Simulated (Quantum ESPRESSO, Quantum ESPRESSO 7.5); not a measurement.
## 1T-VSe2, 1 layer: vacuum convergence

Aim: how far one choice must go before the vacuum level and the energy of 1T-VSe2, 1 layer stand still, and what it costs.

Program: Quantum ESPRESSO 7.5. Level of theory: plane-wave DFT, PBE, GBRV ultrasoft pseudopotentials. Results are calculated unless marked as measured.

### Step 1. The structure

The cell holds 3 atoms: 2 Se and 1 V. Cell: a = 3.330 Å, b = 3.330 Å, c = 27.492 Å, α = 90.0°, β = 90.0°, γ = 120.0°. It derives from VSe2. Vacuum lies along c.

### Step 2. SCF with pw.x: 24 Å of vacuum

The first run is the reference of the series.

Contents of c0.in:

```
&control
  prefix = 'c0'
  outdir = './out'
  pseudo_dir = './pseudo'
  calculation = 'scf'
  tprnfor = .true.
/
&system
  ibrav = 0
  nat = 3
  ntyp = 2
  ecutwfc = 40
  ecutrho = 200
  occupations = 'smearing'
  smearing = 'fd'
  degauss = 0.004
  nspin = 2
  starting_magnetization(2) = 0.17
/
&electrons
  conv_thr = 1e-07
  mixing_beta = 0.4
  electron_maxstep = 120
  mixing_mode = 'local-TF'
/
ATOMIC_SPECIES
  Se  78.9710  se_pbe_v1.uspp.F.UPF
  V   50.9415  v_pbe_v1.4.uspp.F.UPF
CELL_PARAMETERS angstrom
  3.33000000000000 0.00000000000000 0.00000000000000
  -1.66500000000000 2.88386459460218 0.00000000000000
  0.00000000000000 0.00000000000000 27.49176688798093
ATOMIC_POSITIONS crystal
  Se  0.666666666667 0.333333333333 0.436494316604
  V   0.000000000000 0.000000000000 0.500000000000
  Se  0.333333333333 0.666666666667 0.563505683396
K_POINTS automatic
  12 12 1 0 0 0
```

Run with:

```console
> OMP_NUM_THREADS=1 mpirun -n 4 pw.x -nk 4 -in c0.in > c0.out
```

What it wrote:

```text
Program PWSCF v.7.5 starts
[citation notice left out]

     Parallel version (MPI & OpenMP), running on       4 processor cores
     Number of MPI processes:                 4
     Threads/MPI process:                     1

     MPI processes distributed on     1 nodes
[...]
Current dimensions of program PWSCF are:
     Max number of different atomic species (ntypx) = 10
     Max number of k-points (npk) =  40000
     Max angular momentum in pseudopotentials (lmaxx) =  4
     Message from routine setup:
     using ibrav=0 with symmetry is DISCOURAGED, use correct ibrav instead

     K-points division:     npool     =       4
     Subspace diagonalization in iterative solution of the eigenvalue problem:
     a serial algorithm will be used

     G-vector sticks info
     --------------------
     sticks:   dense  smooth     PW     G-vecs:    dense   smooth      PW
     Sum         547     433    127                85103    60953   10141

     Using Slab Decomposition

     bravais-lattice index     =            0
     lattice parameter (alat)  =       6.2928  a.u.
     unit-cell volume          =    1781.6334 (a.u.)^3
     number of atoms/cell      =            3
     number of atomic types    =            2
     number of electrons       =        25.00
     number of Kohn-Sham states=           17
     kinetic-energy cutoff     =      40.0000  Ry
     charge density cutoff     =     200.0000  Ry
     scf convergence threshold =      1.0E-07
     mixing beta               =       0.4000
     number of iterations used =            8  local-TF  mixing
     Exchange-correlation=  SLA  PW   PBX  PBC
                           (   1   4   3   4   0   0   0)

     celldm(1)=   6.292788  celldm(2)=   0.000000  celldm(3)=   0.000000
     celldm(4)=   0.000000  celldm(5)=   0.000000  celldm(6)=   0.000000

     crystal axes: (cart. coord. in units of alat)
               a(1) = (   1.000000   0.000000   0.000000 )
               a(2) = (  -0.500000   0.866025   0.000000 )
               a(3) = (   0.000000   0.000000   8.255786 )

     reciprocal axes: (cart. coord. in units 2 pi/alat)
               b(1) = (  1.000000  0.577350 -0.000000 )
               b(2) = (  0.000000  1.154701  0.000000 )
               b(3) = (  0.000000 -0.000000  0.121127 )

     PseudoPot. # 1 for Se read from file:
     ./pseudo/se_pbe_v1.uspp.F.UPF
     Pseudo is Ultrasoft + core correction, Zval =  6.0
     Generated by new atomic code, or converted to UPF format
     Using radial grid of  877 points,  6 beta functions with:
                l(1) =   0
                l(2) =   0
                l(3) =   1
                l(4) =   1
                l(5) =   2
                l(6) =   2
     Q(r) pseudized with  8 coefficients,  rinner =    1.300   1.300   1.300
                                                       1.300   1.300

     PseudoPot. # 2 for V  read from file:
     ./pseudo/v_pbe_v1.4.uspp.F.UPF
     Pseudo is Ultrasoft + core correction, Zval = 13.0
     Generated by new atomic code, or converted to UPF format
     Using radial grid of  853 points,  6 beta functions with:
                l(1) =   0
                l(2) =   0
                l(3) =   1
                l(4) =   1
                l(5) =   2
                l(6) =   2
     Q(r) pseudized with  8 coefficients,  rinner =    1.100   1.100   1.100
                                                       1.100   1.100

     atomic species   valence    mass     pseudopotential
     Se                6.00    78.97100     Se( 1.00)
     V                13.00    50.94150     V ( 1.00)

     Starting magnetic structure
     atomic species   magnetization
     Se              0.000
     V               0.170

     12 Sym. Ops., with inversion, found

   Cartesian axes

     site n.     atom                  positions (alat units)
         1        Se     tau(   1) = (   0.5000000   0.2886751   3.6036036  )
         2        V      tau(   2) = (   0.0000000   0.0000000   4.1278929  )
         3        Se     tau(   3) = (  -0.0000000   0.5773503   4.6521822  )

     number of k points=    19  Fermi-Dirac smearing, width (Ry)=  0.0040
                       cart. coord. in units 2pi/alat
        k(    1) = (   0.0000000   0.0000000   0.0000000), wk =   0.0069444
        k(    2) = (   0.0000000   0.0962250   0.0000000), wk =   0.0416667
        k(    3) = (   0.0000000   0.1924501   0.0000000), wk =   0.0416667
        k(    4) = (   0.0000000   0.2886751   0.0000000), wk =   0.0416667
        k(    5) = (   0.0000000   0.3849002   0.0000000), wk =   0.0416667
        k(    6) = (   0.0000000   0.4811252   0.0000000), wk =   0.0416667
        k(    7) = (   0.0000000  -0.5773503   0.0000000), wk =   0.0208333
        k(    8) = (   0.0833333   0.1443376   0.0000000), wk =   0.0416667
        k(    9) = (   0.0833333   0.2405626   0.0000000), wk =   0.0833333
        k(   10) = (   0.0833333   0.3367877   0.0000000), wk =   0.0833333
[...]
k(   19) = (   0.3333333   0.5773503   0.0000000), wk =   0.0138889

     Dense  grid:    85103 G-vectors     FFT dimensions: (  30,  30, 240)

     Smooth grid:    60953 G-vectors     FFT dimensions: (  25,  25, 216)

     Estimated max dynamical RAM per process >     180.40 MB

     Estimated total dynamical RAM >     596.96 MB
     Generating pointlists ...
     new r_m :   0.3217 (alat units)  2.0244 (a.u.) for type    1
     new r_m :   0.3217 (alat units)  2.0244 (a.u.) for type    2

     Initial potential from superposition of free atoms

     starting charge      24.9986, renormalised to      25.0000

     negative rho (up, down):  1.199E-03 8.798E-04
     Starting wfcs are   18 randomized atomic wfcs

     total cpu time spent up to now is        3.6 secs

     per-process dynamical memory:    88.5 Mb

     Self-consistent Calculation

     iteration #  1     ecut=    40.00 Ry     beta= 0.40
     Davidson diagonalization with overlap
     ethr =  1.00E-02,  avg # of iterations =  2.0

     Threshold (ethr) on eigenvalues was too large:
     Diagonalizing with lowered threshold

     Davidson diagonalization with overlap
     ethr =  4.41E-04,  avg # of iterations =  1.6

     negative rho (up, down):  8.189E-04 1.122E-03

     total cpu time spent up to now is        9.5 secs

     total energy              =    -232.41394590 Ry
     estimated scf accuracy    <       0.12964814 Ry

     total magnetization       =     1.11 Bohr mag/cell
     absolute magnetization    =     1.78 Bohr mag/cell

[...]
absolute magnetization    =     1.50 Bohr mag/cell

     iteration #  4     ecut=    40.00 Ry     beta= 0.40
[...]
negative rho (up, down):  6.188E-04 1.467E-03

[...]
total energy              =    -232.41260644 Ry
     estimated scf accuracy    <       0.00367164 Ry

     total magnetization       =     0.83 Bohr mag/cell
     absolute magnetization    =     1.35 Bohr mag/cell

     iteration #  5     ecut=    40.00 Ry     beta= 0.40
[...]
negative rho (up, down):  7.004E-04 1.390E-03

[...]
total energy              =    -232.41216304 Ry
     estimated scf accuracy    <       0.00229195 Ry

     total magnetization       =     0.83 Bohr mag/cell
     absolute magnetization    =     1.29 Bohr mag/cell

     iteration #  6     ecut=    40.00 Ry     beta= 0.40
[...]
negative rho (up, down):  6.446E-04 1.453E-03

[...]
total energy              =    -232.41227982 Ry
     estimated scf accuracy    <       0.00112304 Ry

     total magnetization       =     0.79 Bohr mag/cell
     absolute magnetization    =     1.16 Bohr mag/cell

     iteration #  7     ecut=    40.00 Ry     beta= 0.40
[...]
negative rho (up, down):  9.559E-04 1.816E-03

[...]
total energy              =    -232.41227603 Ry
     estimated scf accuracy    <       0.00068859 Ry

     total magnetization       =     0.74 Bohr mag/cell
     absolute magnetization    =     1.08 Bohr mag/cell

     iteration #  8     ecut=    40.00 Ry     beta= 0.40
[...]
negative rho (up, down):  3.338E-03 4.064E-03

[...]
total energy              =    -232.41219333 Ry
     estimated scf accuracy    <       0.00049198 Ry

     total magnetization       =     0.73 Bohr mag/cell
     absolute magnetization    =     1.05 Bohr mag/cell

     iteration #  9     ecut=    40.00 Ry     beta= 0.40
[...]
negative rho (up, down):  3.560E-03 4.236E-03

[...]
total energy              =    -232.41222643 Ry
     estimated scf accuracy    <       0.00022815 Ry

     total magnetization       =     0.70 Bohr mag/cell
     absolute magnetization    =     0.99 Bohr mag/cell

     iteration # 10     ecut=    40.00 Ry     beta= 0.40
[...]
negative rho (up, down):  2.765E-03 3.510E-03

[...]
total energy              =    -232.41220146 Ry
     estimated scf accuracy    <       0.00013949 Ry

     total magnetization       =     0.72 Bohr mag/cell
     absolute magnetization    =     1.03 Bohr mag/cell

     iteration # 11     ecut=    40.00 Ry     beta= 0.40
[...]
negative rho (up, down):  1.647E-03 2.391E-03

[...]
total energy              =    -232.41219339 Ry
     estimated scf accuracy    <       0.00002630 Ry

     total magnetization       =     0.72 Bohr mag/cell
     absolute magnetization    =     1.03 Bohr mag/cell

     iteration # 12     ecut=    40.00 Ry     beta= 0.40
[...]
negative rho (up, down):  1.107E-03 1.873E-03

[...]
total energy              =    -232.41220188 Ry
     estimated scf accuracy    <       0.00000908 Ry

     total magnetization       =     0.73 Bohr mag/cell
     absolute magnetization    =     1.04 Bohr mag/cell

     iteration # 13     ecut=    40.00 Ry     beta= 0.40
[...]
negative rho (up, down):  9.586E-04 1.730E-03

[...]
total energy              =    -232.41220991 Ry
     estimated scf accuracy    <       0.00000078 Ry

     total magnetization       =     0.73 Bohr mag/cell
     absolute magnetization    =     1.06 Bohr mag/cell

     iteration # 14     ecut=    40.00 Ry     beta= 0.40
[...]
negative rho (up, down):  9.548E-04 1.727E-03

[...]
total energy              =    -232.41221067 Ry
     estimated scf accuracy    <       0.00000036 Ry

     total magnetization       =     0.73 Bohr mag/cell
     absolute magnetization    =     1.06 Bohr mag/cell

     iteration # 15     ecut=    40.00 Ry     beta= 0.40
[...]
negative rho (up, down):  9.512E-04 1.731E-03

[...]
total energy              =    -232.41221088 Ry
     estimated scf accuracy    <       0.00000011 Ry

     total magnetization       =     0.74 Bohr mag/cell
     absolute magnetization    =     1.06 Bohr mag/cell

     iteration # 16     ecut=    40.00 Ry     beta= 0.40
[...]
negative rho (up, down):  9.511E-04 1.730E-03

     Magnetic moment per site  (integrated on atomic sphere of radius R)
     atom   1 (R=0.322)  charge=  3.9281  magn= -0.0611
     atom   2 (R=0.322)  charge= 11.0511  magn=  0.7744
     atom   3 (R=0.322)  charge=  3.9281  magn= -0.0611

[...]
End of self-consistent calculation

 ------ SPIN UP ------------

          k = 0.0000 0.0000 0.0000 (  7593 PWs)   bands (ev):

   -66.9257 -40.7399 -40.7399 -40.6893 -15.8310 -15.2326  -6.9365  -4.1932
    -3.4959  -3.4959  -2.3687  -2.1013  -2.1013  -0.6676  -0.6676   1.0147
     1.0147

          k = 0.0000 0.0962 0.0000 (  7617 PWs)   bands (ev):

   -66.9252 -40.7451 -40.7412 -40.6884 -15.7435 -15.1676  -6.8279  -4.3668
    -3.4712  -3.4409  -2.4741  -2.2377  -2.2205  -1.0014  -0.6518   0.5612
     0.9308

          k = 0.0000 0.1925 0.0000 (  7647 PWs)   bands (ev):

   -66.9239 -40.7593 -40.7446 -40.6858 -15.4905 -14.9813  -6.5165  -4.7526
    -3.5728  -3.4369  -3.2397  -2.4486  -2.3420  -1.2952  -0.6965  -0.0953
     0.7737

          k = 0.0000 0.2887 0.0000 (  7621 PWs)   bands (ev):

   -66.9220 -40.7787 -40.7493 -40.6823 -15.1046 -14.7023  -6.0655  -5.2629
    -4.7032  -3.6289  -3.5040  -2.5566  -2.5349  -1.3236  -0.8705  -0.1793
     0.6722

          k = 0.0000 0.3849 0.0000 (  7625 PWs)   bands (ev):

   -66.9202 -40.7979 -40.7539 -40.6787 -14.6547 -14.3863  -6.1558  -5.7796
    -5.3475  -3.9857  -3.6812  -2.7429  -2.4957  -1.1813  -1.0843   0.1782
     0.6309

          k = 0.0000 0.4811 0.0000 (  7623 PWs)   bands (ev):

   -66.9188 -40.8120 -40.7574 -40.6761 -14.2672 -14.1203  -6.9702  -6.2695
    -5.0284  -4.1367  -3.8381  -2.8746  -2.4053  -1.2312  -1.0079   0.5878
     0.6149

[...]
the Fermi energy is    -1.7611 ev

!    total energy              =    -232.41221124 Ry
     estimated scf accuracy    <       0.00000003 Ry
     smearing contrib. (-TS)   =      -0.00112242 Ry
     internal energy E=F+TS    =    -232.41108882 Ry

     The total energy is F=E-TS. E is the sum of the following terms:
     one-electron contribution =   -1455.01724376 Ry
     hartree contribution      =     727.08547473 Ry
     xc contribution           =     -78.87254743 Ry
     ewald contribution        =     574.39322763 Ry

     total magnetization       =     0.74 Bohr mag/cell
     absolute magnetization    =     1.07 Bohr mag/cell

     convergence has been achieved in  16 iterations

     negative rho (up, down):  9.511E-04 1.730E-03

     Forces acting on atoms (cartesian axes, Ry/au):

     atom    1 type  1   force =     0.00000000    0.00000000    0.06404634
     atom    2 type  2   force =     0.00000000   -0.00000000    0.00000000
     atom    3 type  1   force =     0.00000000    0.00000000   -0.06404634

     Total force =     0.090575     Total SCF correction =     0.000048

[...]
=------------------------------------------------------------------------------=
   JOB DONE.
=------------------------------------------------------------------------------=
```

Wall time 62 s (4 MPI ranks of Intel Xeon Platinum 8488C (Sapphire Rapids), shared host); peak memory 0.8 GiB; 4.1 min of CPU time.

Numbers from this step:

* free energy: -3162.1292 eV
* energy at zero smearing: -3162.1216 eV
* Fermi energy: -1.761 eV
* magnetization: 0.74 μB
* absolute magnetization: 1.07 μB
* site moments: -0.0611, 0.7744, -0.0611 μB

The program's own clock; routines nest. Time by routine:

```csv
routine,wall time (s),calls
PWSCF,61.33,1
electrons,56.61,1
c_bands,27.76,17
cegterg,18.23,170
h_psi,13.75,529
sum_band,11.55,17
vloc_psi,11.02,529
fftw,9.44,16228
mix_rho,8.45,17
newd,5.76,17
v_of_rho,3.32,17
init_run,3.19,1
ffts,2.8,1911
calbec,2.06,739
```

The run needed 16 iterations to bring the estimated error under 1e-07 Ry; the largest force on any atom, held or free, is 1.65 eV/Å, so this geometry is far from relaxed and its levels are not those of the real material. The cell keeps a moment of 0.7 μB.

### Step 3. Potential by pp.x

plot_num = 11 writes the bare and Hartree potential. It leaves out exchange and correlation, which fade slowly, so it flattens close to the surface.

Contents of c0.pot.in:

```
&inputpp
  prefix = 'c0'
  outdir = './out'
  filplot = 'c0.pot.dat'
  plot_num = 11
/
```

Run with:

```console
> OMP_NUM_THREADS=1 mpirun -n 4 pp.x -in c0.pot.in > c0.pot.out
```

What it wrote:

```text
[banner, memory and clock lines left out]
Program POST-PROC v.7.5 starts

          URL

     ./out/c0.save/

     IMPORTANT: XC functional enforced from input :
     Exchange-correlation= PBE
                           (   1   4   3   4   0   0   0)
     Any further DFT definition will be discarded
     Please, verify this is what you really want

     negative rho (up, down):  9.511E-04 1.730E-03

     Calling punch_plot, plot_num =  11
     Writing data to file  c0.pot.dat
     Message from routine chdens:
     namelist plot not found or invalid, exiting

Note: The following floating-point exceptions are signalling: IEEE_DENORMAL
Note: The following floating-point exceptions are signalling: IEEE_DENORMAL
Note: The following floating-point exceptions are signalling: IEEE_DENORMAL
```

It took 2.1 s on 4 MPI ranks; peak memory 0.23 GiB; 7.2 s of CPU time.

Numbers from this step:

- potential in the middle of the vacuum, over the Fermi level: 4.914 eV

Electrostatic potential energy of an electron; zero at the Fermi level. Table of potential energy, planar mean by z:

```csv
z (Å),"potential energy, planar mean (eV)"
0,4.91
1,4.91
2,4.91
3,4.91
4,4.91
5,4.91
6,4.91
7,4.91
8,4.91
9,4.91
10,4.79
11,2.30
12,-15.7
13,-3.48
14,-11.6
15,-7.82
16,-6.23
17,4.35
18,4.89
19,4.91
20,4.91
21,4.91
22,4.91
23,4.91
24,4.91
25,4.91
26,4.91
27,4.91
```

Inside the slab this potential holds the local part of the pseudopotentials, which can be repulsive at the nuclei; only its value in the vacuum has a meaning of its own.

(Part 1 of 3 ends here.)

[Logs are printed without paths, hosts, clocks, repeated set-up lines and the standing remarks that a program may print on its own settings, such as how far it seeks lower states.]

[Hosts, paths, dates, database ids (printed as entryN), source tags and the programs' standing remarks are cut or masked in the printed files.]

[Maps of the electrostatic potential energy from the unnamed code leave out the sawtooth potential of an applied field or a dipole correction, so their vacuum need not be flat; planar profiles and work functions include it.]
